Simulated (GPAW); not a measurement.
## Nb chain with one O atom in line: current against bias, fitted and tested on a withheld row

System: Nb chain with one O atom in line, 16 Nb and 1 O in the cell. Cell as run: a = 9.000, b = 9.000, c = 38.489 Å, angles 90.0, 90.0, 90.0°, 17 atoms. From the study “Ballistic transport through a Nb chain with one O atom in line, from relaxation to T(E)”.

Method: GPAW LCAO, PAW setups; relaxation of the junction within the symmetry of its start, lead ends held; GPAW LCAO, PAW setups; Landauer transmission from Green's functions with principal layers (ASE), zero bias (GPAW 26.7.0). Settings shared by all rows: DZP basis, PBE, grid spacing 0.18 Å, smearing width 0.1 eV, energies (-2, 2, 0.025) eV, broadening 0.0001 eV, 1×1×2 SCF mesh, 10 k-points along the leads, period 11.75 Å, temperature 300 K. The leads kept an estimated spacing and the cell its length, so the junction may be under some tension or compression. The geometry comes from the orbital basis, which tends to overbind, and kept the symmetry of the start, so a structure of lower symmetry may lie lower. The run had no spin polarisation, so a magnetic state, which chains and small molecules with open shells often have, wasn't tested. The currents use the zero-bias T(E) throughout, which holds only while the bias is small against the distance to the nearest feature.

Current through one cell, from the zero-bias transmission. not self-consistent under bias; the bias window is split evenly.

The table, with one value held back:

```csv
bias (V),current (μA)
0.1,6.3
0.2,12.5
0.5,?
1,59.2
1.5,85.0
2,111.9
```

**Question.** Choose a law, fit it, and give the withheld current (bias = 0.5 V).

**Law.** With a transmission fixed at zero bias and a window split evenly, the current is odd in the bias: the first term is the conductance and the next ones follow the change of the transmission across the window. In symbols, I = c1 V + c3 V³ + c5 V⁵, with current in μA.

**Fit.** Least squares on 5 rows gives c1 = 62.516, c3 = -3.8405 and c5 = 0.54983.

```csv
bias (V),computed,fit,computed − fit
0.1,6.3,6.25,0.05
0.2,12.5,12.47,0.03
1,59.2,59.23,-0.03
1.5,85.0,84.99,0.01
2,111.9,111.90,0.00
```

In this fit the linear term is a conductance of 0.807 G₀ (G₀ = 77.48 μS).

**Prediction.** At bias = 0.5 V the law predicts 30.80 μA. The computed value is 30.9 μA, 0.10 above the prediction (0.3 % of it). The row lies between fitted rows, so this is an interpolation. The miss is 3.6 times the rms residual of the fit, 0.03.

Measured cost: 7.5 min on 1 thread of Arm Neoverse V1, shared host (GPAW, transmission, PBE, LCAO, Nb16O, 17 atoms, k-mesh 1×1×2, basis dzp, transverse mesh 1×1).

[Logs are printed without paths, hosts, clocks, repeated set-up lines and the standing remarks that a program may print on its own settings, such as how far it seeks lower states.]

[Hosts, paths, dates, database ids (printed as entryN), source tags and the programs' standing remarks are cut or masked in the printed files.]
